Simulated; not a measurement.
# Deformation potentials of BaZnPF (P4/nmm) by GW, part 2 of 4

Does the cheap functional get the change of gap under strain right for BaZnPF (P4/nmm)?

A semilocal functional, HSE06 and G0W0, plane waves, PAW. Known limits of the many-body steps: not at the basis limit; d shell near the gap, gap tends to lie low; no spin-orbit coupling; coarse k mesh.

So far. Step 4 (Unstrained: G0W0): The gap on the mesh goes from 0.42 eV to 1.30 eV, a correction of +0.89 eV. Between the two edge states, bare exchange in place of the xc potential would open the gap by 5.94 eV, and correlation takes back 5.06 eV. Step 5 (Unstrained: HSE06): The gap stands +0.80 eV against PBE.

### Step 6. Hydrostatic +2.0 %: relaxing the ions

This step: DFT, PBE, plane waves, PAW; PAW set soft_1.

The cell differs from the one that the last finished run ended in (a 4.156 → 4.239 Å, b 4.156 → 4.239 Å, c 9.457 → 9.647 Å).

File input.yaml:

```yaml
crystal:
  lattice:
    - [4.2394668, 0.0, 0.0]
    - [0.0, 4.2394668, 0.0]
    - [0.0, 0.0, 9.6465786]
  atoms:
    - { symbol: Ba, position: [0.5, 0.0, 0.3304112316] }
    - { symbol: Ba, position: [0.0, 0.5, 0.6695887684] }
    - { symbol: Zn, position: [0.5, 0.5, 0.0] }
    - { symbol: Zn, position: [0.0, 0.0, 0.0] }
    - { symbol: P, position: [0.0, 0.5, 0.1492557391] }
    - { symbol: P, position: [0.5, 0.0, 0.8507442609] }
    - { symbol: F, position: [0.5, 0.5, 0.5] }
    - { symbol: F, position: [0.0, 0.0, 0.5] }
kpoints:
  mp_grid: { grid: [6, 6, 2] }
hamiltonian:
  xc: pbe
  pseudopotentials: { kind: paw, paw: { folder: soft_1 } }
scf:
  occupations: { method: fermi_dirac, width: 0.02 }
relax:
  f_tol: 0.01
```

On the command line:

```
$ dft run input.yaml --threads 4 --pin off --max-ram 138240MiB --backend cuda --events-out ev --progress --plain --runs-dir out --devices 1 --max-vram 26GiB
```

Numbers of over 12 decimals in the logs are rounded to 6 here.

Output:

```text
GPUs: using 1 of 1 available (devices: 1).
[...]
GPU FFT provider: cuFFT
GPU libraries: cuBLAS 13.8.2, cuFFT 12.4.0, cuSOLVER 12.3.4
Crystal: 8 atoms, lattice volume = 173.379 Å³
Basis set: ecut = 420 eV, 3361 PW (Γ), exchange–correlation on 60×60×144 points (8 copies of the dense FFT grid, shifted against one another)
Bands: 42, of which v1, the nominal top of the filled ones, is band 34 counted from 1 (33 counted from 0)
[...]
F+E_penalty+E_count = -21675.19139078 eV   max|allowed force component| = 1.437e-3 eV/Å
  atoms:
    - { symbol: Ba, position: [0.5, 0, 0.332707] }
    - { symbol: Ba, position: [0, 0.5, 0.667293] }
    - { symbol: Zn, position: [0.5, 0.5, 0.0] }
    - { symbol: Zn, position: [0, 0, 0.0] }
    - { symbol: P, position: [0, 0.5, 0.146066] }
    - { symbol: P, position: [0.5, 0, 0.853934] }
    - { symbol: F, position: [0.5, 0.5, 0.500000] }
    - { symbol: F, position: [0, 0, 0.500000] }
[key lines of the parts left out:]
SCF converged after 2 iterations
Free energy (F): -21675.191391 eV
Fermi energy:    8.016930 eV
```

Wall time 9.9 s (1 × NVIDIA H100 80GB HBM3 (shared by 3 runs) with 4 threads of AMD EPYC 7R13 (Zen 3), shared host); peak memory 0.98 GiB.

Step by step:

| step | energy less that of the first step (eV) | largest force component (eV/Å) |
| --- | --- | --- |
| 1 | 0.0000 | 0.2575 |
| 2 | 0.1449 | 1.2156 |
| 3 | -0.0124 | 0.0576 |
| 4 | -0.0133 | 0.0015 |
| 5 | -0.0133 | 0.0014 |

Relaxation step 2 was tried and not accepted.

The run keeps the 16 symmetry operations that it works with, so distortions that break them were not tested.

The atoms that moved most (Å):

| atom | dx | dy | dz | length |
| --- | --- | --- | --- | --- |
| P5 | 0.000 | 0.000 | -0.031 | 0.031 |
| P6 | 0.000 | 0.000 | 0.031 | 0.031 |
| Ba1 | 0.000 | 0.000 | 0.022 | 0.022 |
| Ba2 | 0.000 | 0.000 | -0.022 | 0.022 |

### Step 7. Hydrostatic +2.0 %: PBE

File input.yaml:

```yaml
crystal:
  lattice:
    - [4.2394668, 0.0, 0.0]
    - [0.0, 4.2394668, 0.0]
    - [0.0, 0.0, 9.6465786]
  atoms:
    - { symbol: Ba, position: [0.5, 0.0, 0.3327069562] }
    - { symbol: Ba, position: [0.0, 0.5, 0.6672930438] }
    - { symbol: Zn, position: [0.5, 0.5, 0.0] }
    - { symbol: Zn, position: [0.0, 0.0, 0.0] }
    - { symbol: P, position: [0.0, 0.5, 0.1460656277] }
    - { symbol: P, position: [0.5, 0.0, 0.8539343723] }
    - { symbol: F, position: [0.5, 0.5, 0.5] }
    - { symbol: F, position: [0.0, 0.0, 0.5] }
kpoints:
  mp_grid: { grid: [6, 6, 4] }
  band_path:
    path:
      - [0.0, 0.0, 0.0]
      - [0.0, 0.5, 0.0]
      - [0.5, 0.5, 0.0]
      - [0.0, 0.0, 0.5]
      - [0.0, 0.5, 0.5]
      - [0.5, 0.5, 0.5]
    npoints: 1
hamiltonian:
  xc: pbe
  pseudopotentials: { kind: paw, paw: { folder: soft_1 } }
scf:
  occupations: { method: fermi_dirac, width: 0.02 }
  n_extra_bands: 6
output:
  eigenvalues: true
  forces: true
  stress: true
```

Output:

```text
[...]
GPUs: using 1 of 1 available (devices: 1).
[...]
GPU FFT provider: cuFFT
GPU libraries: cuBLAS 13.8.2, cuFFT 12.4.0, cuSOLVER 12.3.4
Crystal: 8 atoms, lattice volume = 173.379 Å³
Basis set: ecut = 420 eV, 3361 PW (Γ), exchange–correlation on 60×60×144 points (8 copies of the dense FFT grid, shifted against one another)
[...]
k-point 0: bands = [... 30 lower, 5.7203, 7.3354, 7.8065, 7.8065, 8.2021, 9.4129, 9.9375, 10.1911, ... 2 higher]
  k-point 1: bands = [... 30 lower, 5.7201, 7.2050, 7.8040, 7.8040, 8.2417, 9.4735, 9.9376, 10.2100, ... 2 higher]
  k-point 2: bands = [... 30 lower, 5.7199, 7.0807, 7.8014, 7.8014, 8.2864, 9.5569, 9.7455, 10.5070, ... 2 higher]
  k-point 29: bands = [... 30 lower, 5.5725, 5.5725, 5.5862, 5.5862, 10.4741, 10.4741, 11.0015, 11.0015, ... 2 higher]
[key lines of the parts left out:]
SCF converged after 12 iterations
Free energy (F): -21675.191508 eV
Fermi energy:    8.021538 eV
P = ⅓ Tr σ = -2.1896 GPa (-21.896 kbar)
```

The job ended after 5.9 s (1 × NVIDIA H100 80GB HBM3 (shared by 3 runs) with 4 threads; peak memory 0.95 GiB).

This step gave:

| Item | Value |
| --- | --- |
| pressure | -2.190 GPa |
| gap | 0.3956 eV |
| valence top at | Γ |
| conduction bottom at | Γ |
| least direct gap | 0.3956 eV |

The gap is direct, at Γ.

### Step 8. Hydrostatic +2.0 %: G0W0

This step: G0W0 on PBE, plane waves, PAW; PAW set soft_1.

input.yaml, the sections that differ from step 7:

```yaml
kpoints:
  mp_grid: { grid: [4, 4, 2] }
scf:
  occupations: { method: fixed }
gw:
  n_empty_bands: 614
  ecut_chi: 140
  qp_bands: [v2, c2]
  qp_kpoints: band_edges
  screening: { model: contour_deformation }
# crystal, hamiltonian: as in step 7
# output: removed
```

Output:

```text
GPUs: using 1 of 1 available (devices: 1).
[...]
GPU FFT provider: cuFFT
GPU libraries: cuBLAS 13.8.2, cuFFT 12.4.0, cuSOLVER 12.3.4
Crystal: 8 atoms, lattice volume = 173.379 Å³
Basis set: ecut = 420 eV, 3361 PW (Γ)
Bands: 42, of which v1, the nominal top of the filled ones, is band 34 counted from 1 (33 counted from 0)
Symmetry: 16 space group operations
[...]
k-points: 12 of 32
[...]
1    36      9.5584    -7.6640    -3.7270   -11.5111  0.7796     9.6788     9.6785  root
[...]
11    33      5.5963   -14.9859     2.1173   -12.2333  0.7214     4.9424     4.9609  root
    11    34      5.5963   -14.9859     2.1173   -12.2333  0.7214     4.9424     4.9609  root
    11    35     10.4775    -7.9270    -3.8050   -11.8992  0.7778    10.6454    10.6448  root
    11    36     10.4775    -7.9270    -3.8050   -11.8992  0.7778    10.6454    10.6448  root
[key lines of the parts left out:]
SCF converged after 15 iterations
Free energy (F): -21675.118101 eV
Fermi energy:    7.822228 eV
```

It took 28 s on 1 × NVIDIA H100 80GB HBM3 (shared by 3 runs) with 4 threads; peak memory 2.6 GiB; 52 s of CPU time.

This step gave:

| Property | Result |
| --- | --- |
| bands summed | 648 |
| RPA ε∞ on this mesh (eigenvalues) | 4.426, 10.27, 10.27 |
| plane waves in the screening matrix | 627 |
| G0W0 gap on the mesh | 1.259 eV |
| k of the valence top | 0, 0, 0 |
| k of the conduction bottom | 0, 0, 0 |
| starting gap on the mesh | 0.3817 eV |
| least direct G0W0 gap on the computed points | 1.259 eV |

The gap on the mesh goes from 0.38 eV to 1.26 eV, a correction of +0.88 eV. Between the two edge states, bare exchange in place of the xc potential would open the gap by 5.88 eV, and correlation takes back 5.00 eV.

### Step 9. Hydrostatic +2.0 %: HSE06

This step: DFT, HSE06, plane waves, PAW; PAW set soft_1.

Changes to input.yaml since step 8:

```diff
@@ -16,4 +16,13 @@
   mp_grid: { grid: [4, 4, 2] }
+  band_path:
+    path:
+      - [0.0, 0.0, 0.0]
+      - [0.0, 0.5, 0.0]
+      - [0.5, 0.5, 0.0]
+      - [0.0, 0.0, 0.5]
+      - [0.0, 0.5, 0.5]
+      - [0.5, 0.5, 0.5]
+    npoints: 1
 hamiltonian:
-  xc: pbe
+  xc: hse06
   pseudopotentials: { kind: paw, paw: { folder: soft_1 } }
@@ -21,7 +30,8 @@
   occupations: { method: fixed }
-gw:
-  n_empty_bands: 614
-  ecut_chi: 140
-  qp_bands: [v2, c2]
-  qp_kpoints: band_edges
-  screening: { model: contour_deformation }
+  n_extra_bands: 6
+output:
+  eigenvalues: true
+  write_density: true
+  write_potential: true
+  elf: true
+  volumetric_format: npy
```

Output:

```text
[...]
GPUs: using 1 of 1 available (devices: 1).
[...]
GPU FFT provider: cuFFT
GPU libraries: cuBLAS 13.8.2, cuFFT 12.4.0, cuSOLVER 12.3.4
Crystal: 8 atoms, lattice volume = 173.379 Å³
Basis set: ecut = 420 eV, 3361 PW (Γ)
Bands: 40, of which v1, the nominal top of the filled ones, is band 34 counted from 1 (33 counted from 0)
Symmetry: 16 space group operations
[...]
k-points: 12 of 32
[...]
Fermi energy:    7.370236 eV
[...]
--- Band table (eV; the first three rows and the last of 12) ---
  k-point 0: bands = [... 30 lower, 5.1169, 6.8465, 7.3702, 7.3702, 8.5660, 9.6076, 10.3593, 10.5009, ... 2 higher]
  k-point 1: bands = [... 30 lower, 5.1164, 6.6097, 7.3653, 7.3653, 8.6655, 9.7680, 10.0563, 10.9516, ... 2 higher]
  k-point 2: bands = [... 30 lower, 5.5323, 6.1393, 6.8912, 7.1551, 9.5641, 10.6395, 10.9358, 11.5611, ... 2 higher]
  k-point 11: bands = [... 30 lower, 4.9532, 4.9532, 4.9671, 4.9671, 10.7378, 10.7378, 11.4340, 11.4340, ... 2 higher]
[key lines of the parts left out:]
Free energy (F): -21685.689016 eV
```

Elapsed: 22 s, on 1 × NVIDIA H100 80GB HBM3 (shared by 3 runs) with 4 threads; peak memory 1.4 GiB; 42 s of CPU time.

This step gave:

```
gap                  : 1.196 eV
valence top at       : Γ
conduction bottom at : Γ
least direct gap     : 1.196 eV
```

The gap stands +0.80 eV against PBE.

### Step 10. Hydrostatic -0.5 %: relaxing the ions

This step: DFT, PBE, plane waves, PAW; PAW set soft_1.

The cell differs from the one that the last finished run ended in (a 4.239 → 4.136 Å, b 4.239 → 4.136 Å, c 9.647 → 9.410 Å).

File input.yaml:

```yaml
crystal:
  lattice:
    - [4.1355583, 0.0, 0.0]
    - [0.0, 4.1355583, 0.0]
    - [0.0, 0.0, 9.41014285]
  atoms:
    - { symbol: Ba, position: [0.5, 0.0, 0.3304112316] }
    - { symbol: Ba, position: [0.0, 0.5, 0.6695887684] }
    - { symbol: Zn, position: [0.5, 0.5, 0.0] }
    - { symbol: Zn, position: [0.0, 0.0, 0.0] }
    - { symbol: P, position: [0.0, 0.5, 0.1492557391] }
    - { symbol: P, position: [0.5, 0.0, 0.8507442609] }
    - { symbol: F, position: [0.5, 0.5, 0.5] }
    - { symbol: F, position: [0.0, 0.0, 0.5] }
kpoints:
  mp_grid: { grid: [6, 6, 2] }
hamiltonian:
  xc: pbe
  pseudopotentials: { kind: paw, paw: { folder: soft_1 } }
scf:
  occupations: { method: fermi_dirac, width: 0.02 }
relax:
  f_tol: 0.01
```

Output:

```text
GPUs: using 1 of 1 available (devices: 1).
[...]
GPU FFT provider: cuFFT
GPU libraries: cuBLAS 13.8.2, cuFFT 12.4.0, cuSOLVER 12.3.4
Crystal: 8 atoms, lattice volume = 160.940 Å³
Basis set: ecut = 420 eV, 3095 PW (Γ), exchange–correlation on 60×60×128 points (8 copies of the dense FFT grid, shifted against one another)
Bands: 42, of which v1, the nominal top of the filled ones, is band 34 counted from 1 (33 counted from 0)
[...]
--- Relaxed structure (4 steps of the walk, 3 accepted, 0 SCFs on fresh bases) ---
  F+E_penalty+E_count = -21675.22095002 eV   max|allowed force component| = 5.923e-4 eV/Å
  atoms:
    - { symbol: Ba, position: [0.5, 0, 0.329740] }
    - { symbol: Ba, position: [0, 0.5, 0.670260] }
    - { symbol: Zn, position: [0.5, 0.5, 0.0] }
    - { symbol: Zn, position: [0, 0, 0.0] }
    - { symbol: P, position: [0, 0.5, 0.150067] }
    - { symbol: P, position: [0.5, 0, 0.849933] }
    - { symbol: F, position: [0.5, 0.5, 0.5] }
    - { symbol: F, position: [0, 0, 0.5] }
[key lines of the parts left out:]
SCF converged after 4 iterations
Free energy (F): -21675.220950 eV
Fermi energy:    8.847351 eV
```

It took 9.3 s on 1 × NVIDIA H100 80GB HBM3 (shared by 3 runs) with 4 threads; peak memory 1 GiB; 11 s of CPU time.

The steps of the relaxation:

| step | energy less that of the first step (eV) | largest force component (eV/Å) |
| --- | --- | --- |
| 1 | 0.0000 | 0.0793 |
| 2 | 0.0084 | 0.3176 |
| 3 | -0.0011 | 0.0218 |
| 4 | -0.0011 | 0.0006 |

Relaxation step 2 was tried and not accepted.

The run keeps the 16 symmetry operations that it works with, so distortions that break them were not tested.

### Step 11. Hydrostatic -0.5 %: PBE

File input.yaml:

```yaml
crystal:
  lattice:
    - [4.1355583, 0.0, 0.0]
    - [0.0, 4.1355583, 0.0]
    - [0.0, 0.0, 9.41014285]
  atoms:
    - { symbol: Ba, position: [0.5, 0.0, 0.3297395959] }
    - { symbol: Ba, position: [0.0, 0.5, 0.6702604041] }
    - { symbol: Zn, position: [0.5, 0.5, 0.0] }
    - { symbol: Zn, position: [0.0, 0.0, 0.0] }
    - { symbol: P, position: [0.0, 0.5, 0.1500673736] }
    - { symbol: P, position: [0.5, 0.0, 0.8499326264] }
    - { symbol: F, position: [0.5, 0.5, 0.5] }
    - { symbol: F, position: [0.0, 0.0, 0.5] }
kpoints:
  mp_grid: { grid: [6, 6, 4] }
  band_path:
    path:
      - [0.0, 0.0, 0.0]
      - [0.0, 0.5, 0.0]
      - [0.5, 0.5, 0.0]
      - [0.0, 0.0, 0.5]
      - [0.0, 0.5, 0.5]
      - [0.5, 0.5, 0.5]
    npoints: 1
hamiltonian:
  xc: pbe
  pseudopotentials: { kind: paw, paw: { folder: soft_1 } }
scf:
  occupations: { method: fermi_dirac, width: 0.02 }
  n_extra_bands: 6
output:
  eigenvalues: true
  forces: true
  stress: true
```

Output:

```text
[...]
GPUs: using 1 of 1 available (devices: 1).
[...]
GPU FFT provider: cuFFT
GPU libraries: cuBLAS 13.8.2, cuFFT 12.4.0, cuSOLVER 12.3.4
Crystal: 8 atoms, lattice volume = 160.940 Å³
Basis set: ecut = 420 eV, 3095 PW (Γ), exchange–correlation on 60×60×128 points (8 copies of the dense FFT grid, shifted against one another)
[...]
k-point 0: bands = [... 30 lower, 6.4101, 8.0640, 8.6179, 8.6179, 9.0516, 10.2916, 10.8833, 11.1539, ... 2 higher]
  k-point 1: bands = [... 30 lower, 6.4093, 7.9361, 8.6148, 8.6148, 9.1030, 10.3421, 10.6407, 11.4300, ... 2 higher]
  k-point 2: bands = [... 30 lower, 6.4084, 7.8099, 8.6118, 8.6118, 9.1633, 10.4155, 10.4385, 11.7259, ... 2 higher]
  k-point 29: bands = [... 30 lower, 6.1812, 6.1812, 6.1963, 6.1963, 11.3675, 11.3675, 11.9570, 11.9570, ... 2 higher]
[key lines of the parts left out:]
SCF converged after 14 iterations
Free energy (F): -21675.221038 eV
Fermi energy:    8.852673 eV
P = ⅓ Tr σ = 1.6987 GPa (16.987 kbar)
```

Elapsed: 6 s, on 1 × NVIDIA H100 80GB HBM3 (shared by 3 runs) with 4 threads; peak memory 0.95 GiB; 6 s of CPU time.

Numbers from this step:

| Item | Value |
| --- | --- |
| pressure | 1.699 GPa |
| gap | 0.4337 eV |
| valence top at | Γ |
| conduction bottom at | Γ |
| least direct gap | 0.4337 eV |

The gap is direct, at Γ.

### Step 12. Hydrostatic -0.5 %: G0W0

This step: G0W0 on PBE, plane waves, PAW; PAW set soft_1.

input.yaml, the sections that differ from step 11:

```yaml
kpoints:
  mp_grid: { grid: [4, 4, 2] }
scf:
  occupations: { method: fixed }
gw:
  n_empty_bands: 614
  ecut_chi: 140
  qp_bands: [v2, c2]
  qp_kpoints: band_edges
  screening: { model: contour_deformation }
# crystal, hamiltonian: as in step 11
# output: removed
```

Output:

```text
GPUs: using 1 of 1 available (devices: 1).
[...]
GPU FFT provider: cuFFT
GPU libraries: cuBLAS 13.8.2, cuFFT 12.4.0, cuSOLVER 12.3.4
Crystal: 8 atoms, lattice volume = 160.940 Å³
Basis set: ecut = 420 eV, 3095 PW (Γ)
Bands: 42, of which v1, the nominal top of the filled ones, is band 34 counted from 1 (33 counted from 0)
Symmetry: 16 space group operations
[...]
k-points: 12 of 32
[...]
1    36     10.4155    -8.5926    -3.7363   -12.4579  0.7847    10.5448    10.5445  root
[...]
11    33      6.2065   -15.7518     2.1076   -12.9762  0.7306     5.5242     5.5386  root
    11    34      6.2065   -15.7518     2.1076   -12.9762  0.7306     5.5242     5.5386  root
    11    35     11.3703    -8.5829    -3.8419   -12.5961  0.7816    11.5420    11.5416  root
    11    36     11.3703    -8.5829    -3.8419   -12.5961  0.7816    11.5420    11.5416  root
[key lines of the parts left out:]
SCF converged after 14 iterations
Free energy (F): -21675.146949 eV
Fermi energy:    8.632243 eV
```

It took 31 s on 1 × NVIDIA H100 80GB HBM3 (shared by 3 runs) with 4 threads; peak memory 2.5 GiB; 52 s of CPU time.

Numbers from this step:

```
bands summed                                 : 648
RPA ε∞ on this mesh (eigenvalues)            : 4.512, 10.03, 10.03
plane waves in the screening matrix          : 575
G0W0 gap on the mesh                         : 1.306 eV
k of the valence top                         : 0, 0, 0
k of the conduction bottom                   : 0, 0, 0
starting gap on the mesh                     : 0.4202 eV
least direct G0W0 gap on the computed points : 1.306 eV
```

The gap on the mesh goes from 0.42 eV to 1.31 eV, a correction of +0.89 eV. Between the two edge states, bare exchange in place of the xc potential would open the gap by 5.96 eV, and correlation takes back 5.07 eV.

### Step 13. Hydrostatic -0.5 %: HSE06

This step: DFT, HSE06, plane waves, PAW; PAW set soft_1.

Changes to input.yaml since step 12:

```diff
@@ -16,4 +16,13 @@
   mp_grid: { grid: [4, 4, 2] }
+  band_path:
+    path:
+      - [0.0, 0.0, 0.0]
+      - [0.0, 0.5, 0.0]
+      - [0.5, 0.5, 0.0]
+      - [0.0, 0.0, 0.5]
+      - [0.0, 0.5, 0.5]
+      - [0.5, 0.5, 0.5]
+    npoints: 1
 hamiltonian:
-  xc: pbe
+  xc: hse06
   pseudopotentials: { kind: paw, paw: { folder: soft_1 } }
@@ -21,7 +30,4 @@
   occupations: { method: fixed }
-gw:
-  n_empty_bands: 614
-  ecut_chi: 140
-  qp_bands: [v2, c2]
-  qp_kpoints: band_edges
-  screening: { model: contour_deformation }
+  n_extra_bands: 6
+output:
+  eigenvalues: true
```

Output:

```text
[...]
GPUs: using 1 of 1 available (devices: 1).
[...]
GPU FFT provider: cuFFT
GPU libraries: cuBLAS 13.8.2, cuFFT 12.4.0, cuSOLVER 12.3.4
Crystal: 8 atoms, lattice volume = 160.940 Å³
Basis set: ecut = 420 eV, 3095 PW (Γ)
Bands: 40, of which v1, the nominal top of the filled ones, is band 34 counted from 1 (33 counted from 0)
Symmetry: 16 space group operations
[...]
k-points: 12 of 32
[...]
Fermi energy:    8.164544 eV
[...]
--- Band table (eV; the first three rows and the last of 12) ---
  k-point 0: bands = [... 30 lower, 5.7827, 7.5667, 8.1645, 8.1645, 9.3989, 10.4798, 11.1807, 11.6152, ... 2 higher]
  k-point 1: bands = [... 30 lower, 5.7804, 7.3257, 8.1589, 8.1589, 9.5277, 10.6243, 10.7351, 12.2170, ... 2 higher]
  k-point 2: bands = [... 30 lower, 6.2134, 6.8196, 7.6061, 7.9123, 10.4320, 11.6088, 11.8268, 12.5215, ... 2 higher]
  k-point 11: bands = [... 30 lower, 5.5289, 5.5289, 5.5455, 5.5455, 11.6341, 11.6341, 12.4017, 12.4017, ... 2 higher]
[key lines of the parts left out:]
Free energy (F): -21685.759386 eV
```

Run time: 19 s. Hardware: 1 × NVIDIA H100 80GB HBM3 (shared by 3 runs) with 4 threads; peak memory 1.3 GiB; 40 s of CPU time.

This step gave:

* gap: 1.234 eV
* valence top at: Γ
* conduction bottom at: Γ
* least direct gap: 1.234 eV

The gap stands +0.80 eV against PBE.

(Part 2 of 4 ends here.)

[Paths, hosts, dates, memory and timing lines, banners, echoed tables and standing remarks are left out of the program output.]

[Logs are printed without paths, hosts, clocks, repeated set-up lines and the standing remarks that a program may print on its own settings, such as how far it seeks lower states.]

[Runs of the session that timed out or met a known fault of the program may be left out.]

[Cells called generated may have been cut or substituted from an entry of the Crystallography Open Database or the Materials Project.]

[Hosts, paths, dates, database ids (printed as entryN), source tags and the programs' standing remarks are cut or masked in the printed files.]
